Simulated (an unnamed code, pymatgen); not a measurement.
# An unknown phase: cell and symmetry from its lines

Radiation: Mo Kα1 X-rays, λ = 0.7093 Å. One phase. Its formula is AsSF.

Calculated pattern (pymatgen): kinematic powder X-ray diffraction, neutral independent atoms without anomalous dispersion, Lorentz-polarisation factor of an unpolarised beam without monochromator, no thermal factor. In this Laue class inequivalent planes fall at the same angle; a line is named by one strong member, which may differ between radiations. Listed are lines of intensity 2 or more between 2° and 30°.

```csv
2θ (°),I
7.840,71.6
13.423,24.3
15.563,100.0
15.717,2.1
20.724,60.0
23.357,32.5
23.670,3.8
24.673,22.2
27.034,4.1
27.308,20.1
28.190,17.8
28.278,3.0
```

Q: What are the crystal system, the lattice parameters and the possible space groups?

The lines index on hexagonal axes, where 1/d² = 4(h² + hk + k²)/(3a²) + l²/c². Least squares over the listed lines gives 4/(3a²) = 0.108590 and 1/c² = 0.037159 Å⁻².

| 2θ (°) | 1/d² obs | hkl | 1/d² calc |
| --- | --- | --- | --- |
| 7.840 | 0.03716 | 001 | 0.03716 |
| 13.423 | 0.10859 | 100 | 0.10859 |
| 15.563 | 0.14575 | 011 | 0.14575 |
| 15.717 | 0.14863 | 002 | 0.14864 |
| 20.724 | 0.25722 | 102 | 0.25723 |
| 23.357 | 0.32577 | 110 | 0.32577 |
| 23.670 | 0.33443 | 003 | 0.33443 |
| 24.673 | 0.36293 | 111 | 0.36293 |
| 27.034 | 0.43435 | 200 | 0.43436 |
| 27.308 | 0.44303 | 103 | 0.44302 |
| 28.190 | 0.47153 | 201 | 0.47152 |
| 28.278 | 0.47442 | 112 | 0.47441 |

Cell: a = 3.5041 Å, c = 5.1876 Å; volume 55.2 Å³.

In the true structure no condition holds for general hkl: the lattice is primitive. The space group sets no further condition on zones or rows. Absences alone leave P3, P-3, P312, P321, P3m1, P31m, P-31m, P-3m1, P6, P-6, P6/m, P622, P6mm, P-6m2, P-62m and P6/mmm; intensities must choose among them.

In the model, 1 formula unit of AsSF fills the cell, 18.4 Å³ a site, density 3.79 g/cm³.

Structure used (AsSF, P3m1 (no. 156)):

```
site  atom    x    y       z
  1a    As    0    0  0.9775
  1b     S  1/3  2/3  0.2432
  1c     F  2/3  1/3  0.7670
```

A made-up structure: cell and coordinates come from a r2SCAN relaxation of a made-up starting structure.

Wall times of the underlying runs (AsSF), all on 4 threads of Intel Xeon 6975P-C (Granite Rapids), shared host:

| program | run | level | atoms | k-mesh | cutoff | wall time |
| --- | --- | --- | --- | --- | --- | --- |
| pymatgen | X-ray powder pattern | – | – | – | – | 1.1 s |
| unnamed code | cell relaxation | r2SCAN | 3 | 8×8×5 | 500 eV | 19 s |

[Logs are printed without paths, hosts, clocks, repeated set-up lines and the standing remarks that a program may print on its own settings, such as how far it seeks lower states.]

[A formula made up here can match a known compound.]
